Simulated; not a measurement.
# Y2CF2 monolayer: vibrational entropy S against temperature, fitted and tested on a withheld row

System: Y2CF2 monolayer, 1 C, 2 Y and 2 F in the cell. Cell as run: a = 3.534, b = 3.534, c = 33.200 Å, angles 90.0, 90.0, 120.0°, 5 atoms. From the study “Lattice dynamics of Y2CF2 monolayer”.

Method: DFT PBEsol, scalar-relativistic, plane waves, PAW. Settings shared by all rows: cutoff 420 eV, 12×12×1 k-mesh, 4×4×1 q-mesh, fixed occupations. Values taken over the cell's volume include its vacuum. The program's warnings: phonon interpolation lacks quadrupole term and symmetry narrowed by fft grid. Without the field, the optical modes at Γ span 124 to 611 cm⁻¹. In a sheet or slab the interpolated bending branch near Γ is rough, since the rotational sum rule isn't imposed. The starting cell was built on a prototype and not taken from a measurement. These are harmonic frequencies at zero temperature: anharmonic shifts, linewidths and thermal expansion are left out.

Harmonic thermodynamic functions per atom, from the density of states. Interpolated from a 4×4×1 q mesh.

The table, with one value held back:

| temperature (K) | vibrational entropy S (J/mol-atom/K) |
| --- | --- |
| 0 | 0.00 |
| 100 | 5.72 |
| 200 | 15.82 |
| 300 | 23.95 |
| 400 | ? |
| 500 | 35.51 |
| 600 | 39.84 |
| 700 | 43.55 |
| 800 | 46.79 |
| 900 | 49.67 |
| 1000 | 52.25 |

**Question.** Choose a law, fit it, and give the withheld vibrational entropy S (temperature = 400 K).

**Law.** At high temperature the harmonic entropy is S = 3R [ln(T/θ₀) + 1] + b/T², with kθ₀ the geometric mean of ħω, so S − 3R ln T is a straight line in 1/T² (3R = 24.943 J/(mol K), T in K). Only rows from 300 K up are used. In symbols, S − 3R ln T = c0 + c1 (10⁴/T²), with vibrational entropy S in J/mol-atom/K.

**Fit.** Least squares on 7 rows: the means are 0.0338953 for 10⁴/T² and -119.63 for S − 3R ln T; the sums about the means are Sxx = 0.00758787 and Sxy = 0.129375. So c1 = Sxy/Sxx = 17.0502 and c0 = -119.63 − c1 × 0.0338953 = -120.208.

| temperature (K) | 10⁴/T² | S − 3R ln T | computed | fit | computed − fit |
| --- | --- | --- | --- | --- | --- |
| 300 | 0.11111 | -118.3217 | 23.95 | 23.958 | -0.008 |
| 500 | 0.04 | -119.5035 | 35.51 | 35.487 | 0.023 |
| 600 | 0.027778 | -119.7212 | 39.84 | 39.827 | 0.013 |
| 700 | 0.020408 | -119.8562 | 43.55 | 43.546 | 0.004 |
| 800 | 0.015625 | -119.9469 | 46.79 | 46.795 | -0.005 |
| 900 | 0.012346 | -120.0049 | 49.67 | 49.677 | -0.007 |
| 1000 | 0.01 | -120.0529 | 52.25 | 52.265 | -0.015 |

The intercept is 3R (1 − ln θ₀), so θ₀ = exp(1 − c0/3R) = 337 K, or 234 cm⁻¹.

**Prediction.** At temperature = 400 K, 10⁴/T² = 0.0625, the fit gives S − 3R ln T = -119.1424, so the law predicts 30.305 J/mol-atom/K. The computed value is 30.33 J/mol-atom/K, 0.025 above the prediction (0.1 % of it). The row lies between fitted rows, so this is an interpolation.

Run time: 6.6 min on 8 threads of Arm Neoverse V2, shared host (DFPT phonons, PBEsol, Y2CF2, 5 atoms, k-mesh 12×12×1, cutoff 420 eV, q-mesh 4×4×1).

[Hosts, paths, dates, database ids (printed as entryN), source tags and the programs' standing remarks are cut or masked in the printed files.]
